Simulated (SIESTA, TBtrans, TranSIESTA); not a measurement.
# Cr chain with one bond drawn out by 1.5 Å: electron transport, part 5 of 6

How much does the conductance of Cr chain with one bond drawn out by 1.5 Å change when one lead's moments are turned? The current runs along the third cell vector; the first and last atoms are layers of the leads.

SIESTA 5.4.2, TranSIESTA 5.4.2 and TBtrans 5.4.2; LDA, numerical atomic orbitals (DZP), PseudoDojo norm-conserving files converted to PSML; Green functions with half-infinite leads (the session's first sound run).

So far. Step 7 (The open system under bias, case parallel, bias 0.4 V): The open region is not held to a fixed charge; it ends 0.0027 electron under neutrality, which is small. Step 8 (Transmission and current under bias, case parallel …): The current is 23.3 μA for both spins, so I/V is 0.750 G0. TBtrans prints each spin apart.

### Step 11. The junction at zero bias, case antiparallel

This step: LDA, numerical atomic orbitals (DZP), PseudoDojo norm-conserving files converted to PSML; open system by non-equilibrium Green functions (TranSIESTA 5.4.2).

System of this step: Cr chain with one bond drawn out by 1.5 Å, antiparallel. The cell holds 12 atoms: 12 Cr. Its edges and angles: a = 9.000 Å, b = 9.000 Å, c = 30.300 Å, α = 90.0°, β = 90.0°, γ = 90.0°. Regions: left electrode layer, 4 atoms (4 Cr); scattering region, 4 atoms (4 Cr); right electrode layer, 4 atoms (4 Cr). Vacuum lies along a and b. The structure's axis is c.

Changed here: antiparallel.

Input file DEV.fdf:

```
SystemLabel DEV
NumberOfAtoms 12
NumberOfSpecies 1
%block ChemicalSpeciesLabel
  1 24 Cr
%endblock ChemicalSpeciesLabel
LatticeConstant 1.0 Ang
%block LatticeVectors
  9.000000 0.000000 0.000000
  0.000000 9.000000 0.000000
  0.000000 0.000000 30.300000
%endblock LatticeVectors
AtomicCoordinatesFormat Ang
%block AtomicCoordinatesAndAtomicSpecies
  4.500000 4.500000 1.200000 1
  4.500000 4.500000 3.600000 1
  4.500000 4.500000 6.000000 1
  4.500000 4.500000 8.400000 1
  4.500000 4.500000 10.800000 1
  4.500000 4.500000 13.200000 1
  4.500000 4.500000 17.100000 1
  4.500000 4.500000 19.500000 1
  4.500000 4.500000 21.900000 1
  4.500000 4.500000 24.300000 1
  4.500000 4.500000 26.700000 1
  4.500000 4.500000 29.100000 1
%endblock AtomicCoordinatesAndAtomicSpecies
%block DM.InitSpin
  1 4.00
  2 4.00
  3 4.00
  4 4.00
  5 4.00
  6 4.00
  7 -4.00
  8 -4.00
  9 -4.00
  10 -4.00
  11 -4.00
  12 -4.00
%endblock DM.InitSpin
XC.Functional LDA
XC.Authors PW92
PAO.BasisSize DZP
PAO.EnergyShift 0.01 Ry
PAO.SplitNorm 0.15
Mesh.Cutoff 300 Ry
ElectronicTemperature 300 K
Spin polarized
MaxSCFIterations 200
SCF.MustConverge true
SCF.DM.Tolerance 0.002
SCF.H.Tolerance 0.03 eV
TS.SCF.DM.Tolerance 0.0001
TS.SCF.H.Tolerance 2.205e-04 Ry
SCF.Mixer.Method Pulay
SCF.Mixer.Weight 0.05
SCF.Mixer.History 10
WriteMullikenPop 1
%block kgrid.MonkhorstPack
  1 0 0 0.0
  0 1 0 0.0
  0 0 5 0.0
%endblock kgrid.MonkhorstPack
%block TS.Elecs
  Left
  Right
%endblock TS.Elecs
%block TS.Elec.Left
  HS ELEC.TSHS
  DM-init bulk
  chemical-potential Left
  semi-inf-direction -A3
  electrode-position 1
  bulk true
  Eta 0.0001 eV
  Out-of-core true
  tbt.Out-of-core false
%endblock TS.Elec.Left
%block TS.Elec.Right
  HS ELECR.TSHS
  DM-init bulk
  chemical-potential Right
  semi-inf-direction +A3
  electrode-position end -1
  bulk true
  Eta 0.0001 eV
  Out-of-core true
  tbt.Out-of-core false
%endblock TS.Elec.Right
%block TS.ChemPots
  Left
  Right
%endblock TS.ChemPots
%block TS.ChemPot.Left
  mu V/2
  contour.eq
    begin
      C-Left
      T-Left
    end
%endblock TS.ChemPot.Left
%block TS.Contour.C-Left
  part circle
  from -90.0 eV + V/2 to -10 kT + V/2
  points 40
  method g-legendre
%endblock TS.Contour.C-Left
%block TS.Contour.T-Left
  part tail
  from prev to inf
  points 10
  method g-fermi
%endblock TS.Contour.T-Left
%block TS.ChemPot.Right
  mu -V/2
  contour.eq
    begin
      C-Right
      T-Right
    end
%endblock TS.ChemPot.Right
%block TS.Contour.C-Right
  part circle
  from -90.0 eV - V/2 to -10 kT - V/2
  points 40
  method g-legendre
%endblock TS.Contour.C-Right
%block TS.Contour.T-Right
  part tail
  from prev to inf
  points 10
  method g-fermi
%endblock TS.Contour.T-Right
TS.Elecs.Neglect.Principal true
TS.Contours.Eq.Pole 2.5 eV
%block TS.Contours.nEq
  neq
%endblock TS.Contours.nEq
%block TS.Contour.nEq.neq
  part line
  from -|V|/2 - 5 kT to |V|/2 + 5 kT
  delta 0.02 eV
  method mid-rule
%endblock TS.Contour.nEq.neq
SaveElectrostaticPotential true
DM.UseSaveDM true
SolutionMethod transiesta
TS.Voltage 0 eV
TS.SCF.dQ.Converge false
TS.Contours.nEq.Eta 0.005 eV
```

On the command line:

```console
OMP_NUM_THREADS=1 mpirun -n 4 siesta DEV.fdf > antiparallel.scf0.out
```

The log of the run:

```text
[...]
initatomlists: Number of atoms, orbitals, and projectors:     12   228   216
siesta: k-grid: Number of k-points = 3
ts: Voltage                                         =    0.0000 Volts
Attempting to read DM, EDM from TSDE file... Failed...
Attempting to read DM from file... Failed...
InitMesh: MESH = 96 x 96 x 320 = 2949120
[...]
iscf     Eharris(eV)        E_KS(eV)     FreeEng(eV)     dDmax    Ef(eV) dHmax(eV)
[...]
ts-scf:   15   -36003.683349   -36003.682390   -36003.682390  0.000328 -3.569498  0.001422
[...]
ts-q:    55.260    55.295     0.698    55.295     0.698 -0.488E-01  0.550E-06
ts-scf:   18   -36003.688196   -36003.686875   -36003.686875  0.000042 -3.569498  0.000568
[...]
SCF Convergence by DM+H criterion
max |DM_out - DM_in|         :     0.0000415026
max |H_out - H_in|      (eV) :     0.0005680133
     Q(TS) - Q(dev)          :    -0.0487517570
SCF cycle converged after 18 iterations
Total charge                  [Q]  :     83.97562     83.97562    167.95125
Excess charge                [dQ]  : -4.87518E-02
siesta:         Total =  -28971.202040
siesta:         Fermi =      -3.569498
dhscf: Vacuum level (max, mean) =    0.058146   -0.041040 eV
Job completed
```

Wall time 80 s (4 MPI ranks of Intel Xeon Platinum 8259CL at 2.50GHz (Skylake/Cascade Lake), shared host); peak memory 1.1 GiB.

This step gave:

| Property | Result |
| --- | --- |
| orbitals | 228 |
| excess charge of the open region | -0.0488 e |

Mulliken moment by atom:

| atom | Mulliken moment (μB) |
| --- | --- |
| Cr1 | 5.02 |
| Cr2 | 5.02 |
| Cr3 | 5.02 |
| Cr4 | 5.03 |
| Cr5 | 5.08 |
| Cr6 | 5.01 |
| Cr7 | -5.01 |
| Cr8 | -5.08 |
| Cr9 | -5.03 |
| Cr10 | -5.02 |
| Cr11 | -5.02 |
| Cr12 | -5.02 |

The open region is not held to a fixed charge; it ends 0.049 electron under neutrality, which can shift levels. The largest force on an atom between the electrode layers and over 3 Å from them is 2.2 eV/Å, so this geometry lies well off its minimum at this level.

### Step 12. T(E) at 0 V, case antiparallel

This step: LDA, numerical atomic orbitals (DZP), PseudoDojo norm-conserving files converted to PSML; open system by non-equilibrium Green functions (TBtrans 5.4.2).

Input file TBT.fdf:

```
TS.Voltage 0 eV
%block TBT.k
  1 0 0 0.0
  0 1 0 0.0
  0 0 1 0.0
%endblock TBT.k
%block TBT.Contour.line
  from -2.0125 eV to 2.0125 eV
  delta 0.025 eV
  method mid-rule
%endblock TBT.Contour.line
TBT.T.Bulk true
TBT.DOS.Gf true
TBT.T.Eig 3
TBT.Elecs.Eta 0.0001 eV
TBT.DOS.A true
TBT.Current.Orb true
%include DEV.fdf
```

On the command line:

```console
OMP_NUM_THREADS=1 mpirun -n 4 tbtrans TBT.fdf > antiparallel.tbt0.out
```

The log of the run:

```text
[set-up: chosen lines alone; mixer, timer, moment and ruler lines and repeats of a warning are left out throughout]
                           *  WELCOME TO TBtrans  *
reinit: Reading from file TBT.fdf
reinit: System Label: DEV
tbt: Number of transport k-points = 1
tbt: Electronic temperature (reference)             =  300.0000 K
tbt: No applied bias
tbt:           >> Electrodes <<
tbt: >> Left
tbt:   Chemical shift                               =    0.000000 eV
tbt:   Electronic temperature                       =  300.000000 K
[...]
Left principal cell is perfect!
 Right principal cell is perfect!
Region (4): [A]-device
  [ 5 -- 8 ]
  [ 1 -- 4 ]
  [ 5 -- 7 ]
  [ 9 -- 12 ]
  [ 6 -- 8 ]
Region (3): [TRI] device region
tbt: [memory] sum of electrode and sparse: 1.022 MB
tbt: Estimated file size of DEV.TBT_UP.nc: 2.563 MB
[...]
Currents (ensure entire Fermi function window):
Left -> Right, V [V] / I [A]:  0.00000     V /  0.00000     A
Left -> Right, V [V] / P [W]:  0.00000     V /  0.00000     W
[...]
tbt: Estimated file size of DEV.TBT_DN.nc: 2.563 MB
[...]
Currents (ensure entire Fermi function window):
Left -> Right, V [V] / I [A]:  0.00000     V /  0.00000     A
Left -> Right, V [V] / P [W]:  0.00000     V /  0.00000     W
```

It took 9.8 s on 4 MPI ranks; peak memory 0.21 GiB.

Numbers from this step:

```yaml
transmission_of_spin_up: 0.6891
transmission_of_spin_down: 0.6891
conductance: 0.6888 G₀
thermopower: -3.307 μV/K
```

Each spin. Table of transmission, up = down by energy, zero at the Fermi level:

energy (eV), transmission, up = down and a bar:
```
   -2.000       0.05 
   -1.800       0.11 ##
   -1.600       0.18 ####
   -1.400       0.25 ######
   -1.200       0.32 ########
   -1.000       0.39 ###########
   -0.800       0.46 #############
   -0.600       0.52 ###############
   -0.400       0.58 #################
   -0.200       0.62 ##################
    0.000       0.69 ####################
    0.200       0.75 ######################
    0.400       0.80 ########################
    0.600       0.86 #########################
    0.800       0.90 ###########################
    1.000       0.94 ############################
    1.200       0.97 #############################
    1.400       1.00 ##############################
    1.600       1.01 ##############################
    1.650       1.01 ##############################
    1.800       1.00 ##############################
    2.000       0.98 #############################
```

The conductance is 0.689 G0, 17 % under that of the case parallel. The largest eigenchannels at the Fermi level pass 0.69 and 0.69.

### Step 13. The open system under bias, case antiparallel, bias 0.2 V

This step: LDA, numerical atomic orbitals (DZP), PseudoDojo norm-conserving files converted to PSML; open system by non-equilibrium Green functions (TranSIESTA 5.4.2).

Moments antiparallel. At this level the bias starts from its own zero-bias density: 0.2 V.

Edit DEV.fdf of step 11 so:

```diff
@@ -49,3 +49,3 @@
 Spin polarized
-MaxSCFIterations 200
+MaxSCFIterations 120
 SCF.MustConverge true
@@ -54,6 +54,6 @@
 TS.SCF.DM.Tolerance 0.0001
-TS.SCF.H.Tolerance 2.205e-04 Ry
+TS.SCF.H.Tolerance 3.675e-04 Ry
 SCF.Mixer.Method Pulay
 SCF.Mixer.Weight 0.05
-SCF.Mixer.History 10
+SCF.Mixer.History 4
 WriteMullikenPop 1
@@ -148,3 +148,3 @@
 SolutionMethod transiesta
-TS.Voltage 0 eV
+TS.Voltage 0.2 eV
 TS.SCF.dQ.Converge false
```

On the command line:

```console
OMP_NUM_THREADS=1 mpirun -n 4 siesta DEV.fdf > antiparallel.scf0.2.out
```

The log of the run:

```text
[...]
initatomlists: Number of atoms, orbitals, and projectors:     12   228   216
siesta: k-grid: Number of k-points = 3
ts: Voltage                                         =    0.2000 Volts
Attempting to read DM, EDM from TSDE file... Succeeded...
InitMesh: MESH = 96 x 96 x 320 = 2949120
[...]
iscf     Eharris(eV)        E_KS(eV)     FreeEng(eV)     dDmax    Ef(eV) dHmax(eV)
[...]
ts-scf:   10   -36003.675326   -36003.676102   -36003.676102  0.000107 -3.569498  0.004761
ts-q:    55.261    55.295     0.696    55.295     0.699 -0.486E-01  0.492E-01
[...]
ts-q:    55.260    55.295     0.696    55.295     0.699 -0.488E-01  0.501E-01
ts-scf:   13   -36003.677610   -36003.677293   -36003.677293  0.000095 -3.569498  0.001928
[...]
SCF Convergence by DM+H criterion
max |DM_out - DM_in|         :     0.0000951796
max |H_out - H_in|      (eV) :     0.0019280118
     Q(TS) - Q(dev)          :    -0.0488059466
SCF cycle converged after 13 iterations
Total charge                  [Q]  :     84.00067     83.95053    167.95119
Excess charge                [dQ]  : -4.88059E-02
siesta:         Total =  -28971.192458
siesta:         Fermi =      -3.569498
dhscf: Vacuum level (max, mean) =    0.158146   -0.040991 eV
Job completed
```

Elapsed: 40 s, on 4 MPI ranks; peak memory 1.1 GiB.

Electrostatic, mean over the points within 1.5 Å of the atoms' projections. Potential energy less that at 0 V, bias 0.2 V against z:

z (Å), potential energy less that at 0 V, bias 0.2 V (eV) and a bar from the least value:
```
        0      0.100 ##############################
        1      0.098 ##############################
        2      0.096 #############################
        3      0.094 #############################
        4      0.093 #############################
        5      0.091 #############################
        6      0.091 #############################
        7      0.093 #############################
        8      0.097 ##############################
        9      0.093 #############################
       10      0.091 #############################
       11      0.086 ############################
       12      0.051 #######################
       13      0.072 ##########################
       14      0.069 #########################
       15      0.010 #################
       16     -0.055 #######
       17     -0.077 ###
       18     -0.055 #######
       19     -0.078 ###
       20     -0.097 
       21     -0.091 #
       22     -0.099 
       23     -0.095 #
       24     -0.092 #
       25     -0.092 #
       26     -0.093 #
       27     -0.095 #
       28     -0.096 #
       29     -0.098 
       30     -0.100
```

The open region is not held to a fixed charge; it ends 0.049 electron under neutrality, which can shift levels.

### Step 14. Transmission and current under bias, case antiparallel, bias 0.2 V

This step: LDA, numerical atomic orbitals (DZP), PseudoDojo norm-conserving files converted to PSML; open system by non-equilibrium Green functions (TBtrans 5.4.2).

Edit TBT.fdf of step 12 so:

```diff
@@ -1,2 +1,2 @@
-TS.Voltage 0 eV
+TS.Voltage 0.2 eV
 %block TBT.k
```

On the command line:

```console
OMP_NUM_THREADS=1 mpirun -n 4 tbtrans TBT.fdf > antiparallel.tbt0.2.out
```

The log of the run:

```text
[set-up: chosen lines alone; mixer, timer, moment and ruler lines and repeats of a warning are left out throughout]
                           *  WELCOME TO TBtrans  *
reinit: Reading from file TBT.fdf
reinit: System Label: DEV
tbt: Number of transport k-points = 1
tbt: Electronic temperature (reference)             =  300.0000 K
tbt: Voltage                                        =    0.2000 Volts
tbt:           >> Electrodes <<
tbt: >> Left
tbt:   Chemical shift                               =    0.100000 eV
tbt:   Electronic temperature                       =  300.000000 K
[...]
Left principal cell is perfect!
 Right principal cell is perfect!
Region (4): [A]-device
  [ 5 -- 8 ]
  [ 1 -- 4 ]
  [ 5 -- 7 ]
  [ 9 -- 12 ]
  [ 6 -- 8 ]
Region (3): [TRI] device region
tbt: [memory] sum of electrode and sparse: 1.022 MB
tbt: Estimated file size of DEV.TBT_UP.nc: 2.563 MB
[...]
Currents (ensure entire Fermi function window):
Left -> Right, V [V] / I [A]: 0.200000     V / 0.533666E-05 A
Left -> Right, V [V] / P [W]: 0.200000     V / -.518995E-06 W
[...]
tbt: Estimated file size of DEV.TBT_DN.nc: 2.563 MB
[...]
Currents (ensure entire Fermi function window):
Left -> Right, V [V] / I [A]: 0.200000     V / 0.530822E-05 A
Left -> Right, V [V] / P [W]: 0.200000     V / -.517977E-06 W
```

Run time: 9 s. Hardware: 4 MPI ranks; peak memory 0.21 GiB.

Each spin; bias 0.2 V. Transmission against energy, zero at the mean Fermi level:

| energy (eV) | up | down |
| --- | --- | --- |
| -2.000 | 0.0639 | 0.0276 |
| -1.800 | 0.119 | 0.0945 |
| -1.600 | 0.184 | 0.165 |
| -1.400 | 0.255 | 0.240 |
| -1.200 | 0.328 | 0.315 |
| -1.000 | 0.398 | 0.386 |
| -0.800 | 0.464 | 0.452 |
| -0.600 | 0.526 | 0.514 |
| -0.400 | 0.584 | 0.573 |
| -0.200 | 0.638 | 0.623 |
| 0.000 | 0.691 | 0.685 |
| 0.200 | 0.752 | 0.744 |
| 0.400 | 0.808 | 0.800 |
| 0.600 | 0.859 | 0.852 |
| 0.800 | 0.904 | 0.897 |
| 1.000 | 0.943 | 0.938 |
| 1.200 | 0.976 | 0.971 |
| 1.400 | 1.00 | 0.996 |
| 1.600 | 1.01 | 1.01 |
| 1.800 | 1.01 | 0.999 |
| 2.000 | 0.989 | 0.964 |

The current is 10.6 μA for both spins, so I/V is 0.687 G0. TBtrans prints each spin apart. By hand: Landauer's sum over the window from -0.1 to 0.1 eV: T (mean of the spins) at five even points is 0.653, 0.671, 0.688, 0.704, 0.719, Simpson's rule gives a mean of 0.687, and I ≈ 77.48 µS × 0.687 × 0.2 V = 10.6 μA, with sharp Fermi edges.

(Continued in part 6 of 6.)

[Logs are printed without paths, hosts, clocks, repeated set-up lines and the standing remarks that a program may print on its own settings, such as how far it seeks lower states.]

[Hosts, paths, dates, database ids (printed as entryN), source tags and the programs' standing remarks are cut or masked in the printed files.]

[The hand estimate by Mott's formula is printed only where it lies within 25 % of the full integral.]
